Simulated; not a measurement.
# From LDA to G0W0: CsH (rocksalt (001) film, 3 layers)

How far does one-shot GW move the LDA gap of CsH (rocksalt (001) film, 3 layers)?

Main program and level: unnamed code; LDA, then G0W0 on it, plane waves, PAW.

Report form: the programs' logs are mostly left out.

## 1. The starting structure

The cell holds 6 atoms: 3 Cs and 3 H. Its edges and angles: a = 4.509 Å, b = 4.509 Å, c = 40.000 Å, α = 90.0°, β = 90.0°, γ = 90.0°. It derives from CsH. Vacuum lies along c.

The start is a generated structure, not a measured one. Spin-orbit coupling is left out unless a step names it. The Coulomb interaction is cut off across the vacuum.

The logs state that the PAW files were generated under PBE.

## 2. Relaxing the structure

The structure is relaxed first.

This step: DFT, LDA, plane waves, PAW; PAW set soft_1.

input.yaml

```yaml
crystal:
  lattice:
    - [4.5085128368, 0.0, 0.0]
    - [0.0, 4.5085128368, 0.0]
    - [0.0, 0.0, 40.0]
  atoms:
    - { symbol: Cs, position: [0.0, 0.0, 0.4203] }
    - { symbol: H, position: [0.5, 0.5, 0.4203] }
    - { symbol: Cs, position: [0.5, 0.5, 0.5] }
    - { symbol: H, position: [0.0, 0.0, 0.5] }
    - { symbol: Cs, position: [0.0, 0.0, 0.5797] }
    - { symbol: H, position: [0.5, 0.5, 0.5797] }
  periodic: [true, true, false]
kpoints:
  mp_grid: { grid: [6, 6, 1] }
hamiltonian:
  xc: lda
  pseudopotentials: { kind: paw, paw: { folder: soft_1 }, xc_functional: pbe }
scf:
  occupations: { method: fermi_dirac, width: 0.02 }
relax:
  f_tol: 0.02
  max_steps: 100
```

Started as:

```console
$ dft run input.yaml --threads 2 --pin off --max-ram 92160MiB --backend cuda --events-out ev --progress --plain --runs-dir out --devices 1 --max-vram 13GiB
```

Run time: 7.1 s. Hardware: 1 × NVIDIA H100 80GB HBM3 (shared by 6 runs) with 2 threads of AMD EPYC 7R13 (Zen 3), shared host; peak memory 1 GiB.

Relaxation path:

```csv
step,energy less that of the first step (eV),largest force component (eV/Å)
1,0.0000,0.1179
2,-0.0394,0.0361
3,-0.0399,0.0406
4,-0.0409,0.0036
```

Forces are held to the 16 operations that the run works with; a distortion that breaks them can't arise in this run.

The atoms that moved most (Å):

```csv
atom,dx,dy,dz,length
H6,0.000,0.000,-0.208,0.208
H2,0.000,0.000,0.208,0.208
Cs5,0.000,0.000,-0.171,0.171
Cs1,0.000,0.000,0.171,0.171
```

The relaxed structure:

```xyz
6
Lattice="4.5085 0.0000 0.0000 0.0000 4.5085 0.0000 0.0000 0.0000 40.0000" Properties=species:S:1:pos:R:3
Cs    0.0000    0.0000   16.9825
H     2.2543    2.2543   17.0200
Cs    2.2543    2.2543   20.0000
H     0.0000    0.0000   20.0000
Cs    0.0000    0.0000   23.0175
H     2.2543    2.2543   22.9800
```

## 3. The LDA band structure

Levels along a band path and on the mesh show where this functional puts the band edges.

The cell differs from the one that the last finished run ended in (c 40.000 → 35.300 Å).

input.yaml

```yaml
crystal:
  lattice:
    - [4.5085128368, 0.0, 0.0]
    - [0.0, 4.5085128368, 0.0]
    - [0.0, 0.0, 35.3]
  atoms:
    - { symbol: Cs, position: [0.0, 0.0, 0.4145195011] }
    - { symbol: H, position: [0.5, 0.5, 0.4155817221] }
    - { symbol: Cs, position: [0.5, 0.5, 0.5] }
    - { symbol: H, position: [0.0, 0.0, 0.5] }
    - { symbol: Cs, position: [0.0, 0.0, 0.5854804989] }
    - { symbol: H, position: [0.5, 0.5, 0.5844182779] }
  periodic: [true, true, false]
kpoints:
  mp_grid: { grid: [4, 4, 1] }
  band_path:
    path: [[0, 0, 0], [0.5, 0, 0], [0.5, 0.5, 0], [0, 0.5, 0], [0, 0, 0]]
    npoints: 10
hamiltonian:
  xc: lda
  pseudopotentials: { kind: paw, paw: { folder: soft_1 }, xc_functional: pbe }
scf:
  occupations: { method: fermi_dirac, width: 0.02 }
  n_extra_bands: 6
output:
  eigenvalues: true
  forces: true
  stress: true
  write_density: true
  write_potential: true
  elf: true
  volumetric_format: npy
```

The job ended after 8.8 s (1 × NVIDIA H100 80GB HBM3 (shared by 6 runs) with 2 threads; peak memory 1.1 GiB; 11 s of CPU time).

This step gave:

```yaml
filled_bands: 15
gap: 2.133 eV
valence_top_at: X
conduction_bottom_at: X
least_direct_gap: 2.133 eV
cell_height: 35.3 Å
thickness_between_outer_atoms: 6.035 Å
ionisation_potential_top_face: 3.306 eV
electron_affinity_top_face: 1.173 eV
```

Over mesh and path the gap is 2.133 eV, direct, at k = (0.500, 0.000, 0.000). The program's warnings for this run: xc potential rough in thin density.

The electronic bands at the labelled points (eV, zero at the top of the highest nominally filled band):

```csv
point,band 12,band 13,band 14,band 15,band 16,band 17,band 18,band 19
Γ,-8.03,-1.73,-1.24,-1.11,2.56,2.57,2.84,3.57
halfway,-8.04,-1.17,-0.82,-0.62,2.63,2.71,3.20,3.32
X,-8.06,-0.48,-0.37,0.00,2.13,2.14,2.81,3.35
halfway,-8.15,-0.87,-0.76,-0.40,2.84,2.91,3.29,3.84
S,-8.23,-1.22,-1.11,-0.75,3.06,3.06,3.89,3.89
halfway,-8.15,-0.87,-0.76,-0.40,2.84,2.91,3.29,3.84
Y,-8.06,-0.48,-0.37,0.00,2.13,2.14,2.81,3.35
halfway,-8.04,-1.17,-0.82,-0.62,2.63,2.71,3.20,3.32
Γ,-8.03,-1.73,-1.24,-1.11,2.56,2.57,2.84,3.57
```

ELF in the ca plane at fractional y = 0.000, with atoms of Cs and H within 0.2 Å of it. It is the smooth field of the valence electrons, not physical close to the nuclei.

Ten even steps from '0' (0.00 × 1e-1) to '9' (10.00 × 1e-1), each cell a mean:
```
00000000000000001478852687318999951588437886
00000000000000000368888886217999941488888875
00000000000000000136788874004888720268888752
00000000000000000002455531001222200024554310
00000000000000000000011100000000000000110000
00000000000000000000000000000000000000000000
00000000000000000000000000000000000000000000
00000000000000000001223210000011000012332100
00000000000000000024677762002566410146777531
00000000000000000257888885116999930378888863
00000000000000001368876787218999951488668885
00000000000000001478840487318999951587216886
```
Columns run along c (16.0 Å, from fractional 0.19 to 0.64 of the cell), rows up along a (4.5 Å). Atoms in or near the plane, at fractional coordinates: Cs at (0.41, 0.00), H at (0.50, 0.00), Cs at (0.59, 0.00).

Electrostatic potential energy in the ca plane at fractional y = 0.000, with atoms of Cs and H within 0.2 Å of it. With pseudopotentials it is smooth inside the atoms' cores, unlike the true potential.

Values in eV, 7 rows by 16 columns, each cell a mean:
```
  0   0   0   0   0  -1  -3 -24 -27  -8  -1  -7  -1 -22 -28 -10
  0   0   0   0   0   0  -2 -10 -14  -3   1   1  -1  -9 -15  -3
  0   0   0   0   0   0   0  -2  -2  -1   0   0   0  -2  -2  -1
  0   0   0   0   0   0   0  -1  -1   0   0  -1   0  -1  -1   0
  0   0   0   0   0   0  -1  -3  -4  -1   0   0   0  -3  -4  -1
  0   0   0   0   0   0  -2 -15 -21  -4   1   1  -1 -14 -21  -5
  0   0   0   0   0  -1  -4 -25 -27  -9  -3 -12  -2 -24 -27 -11
```
Columns run along c (16.0 Å, from fractional 0.19 to 0.64 of the cell; values clipped at the 3rd and 97th percentile), rows up along a (4.5 Å). Atoms in or near the plane, at fractional coordinates: Cs at (0.41, 0.00), H at (0.50, 0.00), Cs at (0.59, 0.00).

## 4. One-shot GW

G0W0 replaces the xc potential by a self-energy built once from the orbitals of the start. Levels are corrected in the window of bands that the input names, at points of the mesh.

This step: G0W0 on LDA, plane waves, PAW; PAW set soft_1.

input.yaml, the sections that differ from step 3:

```yaml
kpoints:
  mp_grid: { grid: [4, 4, 1] }
scf:
  occupations: { method: fixed }
  convergence: { dr2_threshold: 1.0e-10 }
gw:
  n_empty_bands: 853
  ecut_chi: 65.0
  qp_bands: [v2, c2]
  qp_kpoints: band_edges
  screening: { model: contour_deformation }
# crystal, hamiltonian: as in step 3
# output: removed
```

Elapsed: 29 s, on 1 × NVIDIA H100 80GB HBM3 (shared by 6 runs) with 2 threads; peak memory 3.5 GiB.

This step gave:

```yaml
bands_summed: 868
plane_waves_in_the_screening_matrix: 823
q_points_in_the_mesh: 16
g0w0_gap_over_the_corrected_points: 4.486 eV
k_of_the_valence_top: 0, -0.5, 0
k_of_the_conduction_bottom: 0, 0, 0
starting_gap_on_the_mesh: 2.133 eV
z_at_the_valence_top: 0.7441
z_at_the_conduction_bottom: 0.8797
least_direct_g0w0_gap_over_the_corrected_points: 4.601 eV
```

Over all 6 irreducible mesh points the G0W0 gap is 4.486 eV, from k = (0.000, -0.500, 0.000) to k = Γ. The LDA gap of this run on the mesh is 2.133 eV. Other states bound it: the two that bound the G0W0 gap lie 2.575 eV apart in LDA, so state for state the correction is 4.486 − 2.575 = +1.911 eV, while gap against gap it is 4.486 − 2.133 = +2.353 eV. The program's warnings for this run: eigensolver not converged. The program marks 5 of the 24 corrected levels as in doubt (energies apart), neither edge state among them.

Labels follow the order of the start: v1 is the top filled band, c1 the lowest empty one; levels that stay degenerate share a row, the window can cut a multiplet, doubted levels are not marked in this list, bands outside the window were not corrected, and the list may be a part of the corrected levels. Levels before and after the correction, in eV, zero at the valence-band top of each column:

```csv
,conduction bottom,valence top
Kohn-Sham,2.13,0.00
G0W0,4.49,0.00
```

```csv
,level,occupation,energy (eV)
Kohn-Sham,Γ v2,2,-1.242
Kohn-Sham,Γ v1,2,-1.105
Kohn-Sham,Γ c1,0,2.563
Kohn-Sham,Γ c2,0,2.575
Kohn-Sham,(0 -0.5 0) v2,2,-0.366
Kohn-Sham,(0 -0.5 0) v1,2,0.000
Kohn-Sham,(0 -0.5 0) c1,0,2.133
Kohn-Sham,(0 -0.5 0) c2,0,2.136
G0W0,Γ v2,2,-1.205
G0W0,Γ v1,2,-1.043
G0W0,Γ c1,0,4.493
G0W0,Γ c2,0,4.486
G0W0,(0 -0.5 0) v2,2,-0.352
G0W0,(0 -0.5 0) v1,2,0.000
G0W0,(0 -0.5 0) c1,0,4.601
G0W0,(0 -0.5 0) c2,0,4.631
```

The parts of the quasiparticle energy for the two states that bound the G0W0 gap, in eV on the run's own scale (QP = start + Σx + Σc − Vxc, with Σc at the quasiparticle energy):

```csv
edge,k,band,start,Σx,Σc,Vxc,Z,QP
valence top,"(0.000, -0.500, 0.000)",15,−3.306,−13.744,1.852,−10.550,0.744,−4.648
conduction bottom,Γ,17,−0.731,−1.210,−1.338,−3.117,0.880,−0.163
```

## 5. Spin-orbit coupling

This run has two-component orbitals with spin-orbit coupling.

This step: DFT, LDA with spin-orbit coupling, plane waves, PAW; PAW set soft_1.

input.yaml

```yaml
crystal:
  lattice:
    - [4.5085128368, 0.0, 0.0]
    - [0.0, 4.5085128368, 0.0]
    - [0.0, 0.0, 35.3]
  atoms:
    - { symbol: Cs, position: [0.0, 0.0, 0.4145195011] }
    - { symbol: H, position: [0.5, 0.5, 0.4155817221] }
    - { symbol: Cs, position: [0.5, 0.5, 0.5] }
    - { symbol: H, position: [0.0, 0.0, 0.5] }
    - { symbol: Cs, position: [0.0, 0.0, 0.5854804989] }
    - { symbol: H, position: [0.5, 0.5, 0.5844182779] }
  periodic: [true, true, false]
kpoints:
  mp_grid: { grid: [4, 4, 1] }
  band_path:
    path: [[0.0, 0.0, 0.0], [0.5, 0.0, 0.0], [0.5, 0.5, 0.0], [0.0, 0.5, 0.0]]
    npoints: 1
hamiltonian:
  xc: lda
  pseudopotentials: { kind: paw_fr, paw: { folder: soft_1 }, xc_functional: pbe }
scf:
  occupations: { method: fixed }
  n_extra_bands: 12
magnetization:
  noncollinear: true
  spin_orbit: true
output:
  eigenvalues: true
  forces: true
  stress: true
```

The job ended after 12 s (1 × NVIDIA H100 80GB HBM3 (shared by 6 runs) with 2 threads; peak memory 1.1 GiB; 12 s of CPU time).

Numbers from this step:

| Quantity | Value |
| --- | --- |
| gap | 2.131 eV |
| valence top at | X |
| conduction bottom at | X |
| least direct gap | 2.131 eV |
| cell height | 35.3 Å |
| thickness between outer atoms | 6.035 Å |
| ionisation potential (top face) | 3.307 eV |
| electron affinity (top face) | 1.176 eV |

Over mesh and listed points the gap is 2.131 eV, direct, at k = (0.500, 0.000, 0.000). LDA+SOC against LDA: 2.131 − 2.133 = −0.002 eV, with the same mesh, set of files (read in its fully relativistic form for the spin-orbit run) and cutoff, and both edges at the same k points. The spin-orbit run sees mesh and listed points alone, so its gap is an upper bound: the coupling can move an edge off these points, and the change over the zone, its sign included where it is small, is not known.

## 6. The runs together

Each gap is the least one over the points named; times are wall times on shared hosts, not benchmarks. A G0W0 time includes the run's own self-consistent start. Runs with listed points see these and the mesh alone, so an edge that moves elsewhere is missed. Rows marked * are further runs, not shown as steps, whose inputs differ from the G0W0 step on the same start in the columns given; solver thresholds can differ too. Symmetry makes (0.500, 0.000, 0.000) and (0.000, -0.500, 0.000) one point.

```csv
level,mesh,"files, cutoff","bands summed, screening",points,gap (eV),valence top,conduction bottom,least direct gap (eV),time
LDA,4×4×1,"soft_1 PAW, 420 eV",-,mesh and path,2.133,"(0.500, 0.000, 0.000)","(0.500, 0.000, 0.000)",2.133,8.8 s
LDA+SOC,4×4×1,"soft_1 PAW, 420 eV",-,mesh and listed points,2.131,"(0.500, 0.000, 0.000)","(0.500, 0.000, 0.000)",2.131,12 s
G0W0@LDA*,4×4×1,"soft_1 PAW, 420 eV","366, 36 eV",all 6 irreducible mesh points,4.321,"(0.000, -0.500, 0.000)",Γ,4.487,26 s
G0W0@LDA,4×4×1,"soft_1 PAW, 420 eV","868, 65 eV",all 6 irreducible mesh points,4.486,"(0.000, -0.500, 0.000)",Γ,4.601,29 s
```

## 7. Summary of results

```yaml
lda_gap_over_mesh_and_path: 2.133 eV, direct, at k = (0.500, 0.000, 0.000)
g0w0_lda_gap_over_all_6_irreducible_mesh_points: 4.486 eV, from k = (0.000, -0.500, 0.000) to k = Γ
lda_soc_gap_over_mesh_and_listed_points: 2.131 eV
gw_settings: 4×4×1 mesh, 853 empty bands, screening to 65 eV, PAW set soft_1 files
known_limits: finite bands, screening cutoff and k mesh; no spin-orbit coupling in G0W0; screening cutoff under 40 eV in some runs
```

In words: Over all 6 irreducible mesh points the G0W0 gap is 4.486 eV, from k = (0.000, -0.500, 0.000) to k = Γ. The LDA gap of this run on the mesh is 2.133 eV. Other states bound it: the two that bound the G0W0 gap lie 2.575 eV apart in LDA, so state for state the correction is 4.486 − 2.575 = +1.911 eV, while gap against gap it is 4.486 − 2.133 = +2.353 eV. The valence state moves by −4.648 − (−3.306) = −1.342 eV and the conduction state by −0.163 − (−0.731) = +0.568 eV, on the run's own scale; with 366 bands the edge states move by −1.150 and +0.597 eV, so the split between the edges depends on the bands and cutoff. Both edges that LDA shows over mesh and path lie at k points where levels were corrected. G0W0 has the conduction bottom at another k point than that. Levels at other points were not corrected, so a lower G0W0 gap elsewhere in the zone is not ruled out. From 366 bands and 36 eV to 868 bands and 65 eV the gap moves by 4.486 − 4.321 = +0.165 eV; bands and screening cutoff rise together, so their parts are not told apart. Two runs can't test a law of convergence, so the limit is not known. LDA+SOC against LDA: 2.131 − 2.133 = −0.002 eV, with the same mesh, set of files (read in its fully relativistic form for the spin-orbit run) and cutoff, and both edges at the same k points. The spin-orbit run sees mesh and listed points alone, so its gap is an upper bound: the coupling can move an edge off these points, and the change over the zone, its sign included where it is small, is not known. What spin-orbit coupling does to the G0W0 levels was not computed, so no sum with the G0W0 gap is formed. For the G0W0 step: the program's warnings for this run: eigensolver not converged. The program marks 5 of the 24 corrected levels as in doubt (energies apart), neither edge state among them. The G0W0 runs are scalar-relativistic. No pair of G0W0 runs that differ in the mesh alone is shown (4×4×1 is a supercell whose nearest images lie 18 Å apart), so the error from the mesh is not known here. G0W0 is shown with one set of atomic data (soft_1 PAW), so the error from the files is not known here. A screening cutoff under 40 eV is crude: G0W0@LDA with 366 bands at 36 eV.

[Paths, hosts, dates, memory and timing lines, banners, echoed tables and standing remarks are left out of the program output.]

[Logs are printed without paths, hosts, clocks, repeated set-up lines and the standing remarks that a program may print on its own settings, such as how far it seeks lower states.]

[Runs of the session that timed out or met a known fault of the program may be left out.]

[Cells called generated may have been cut or substituted from an entry of the Crystallography Open Database or the Materials Project.]

[Hosts, paths, dates, database ids (printed as entryN), source tags and the programs' standing remarks are cut or masked in the printed files.]
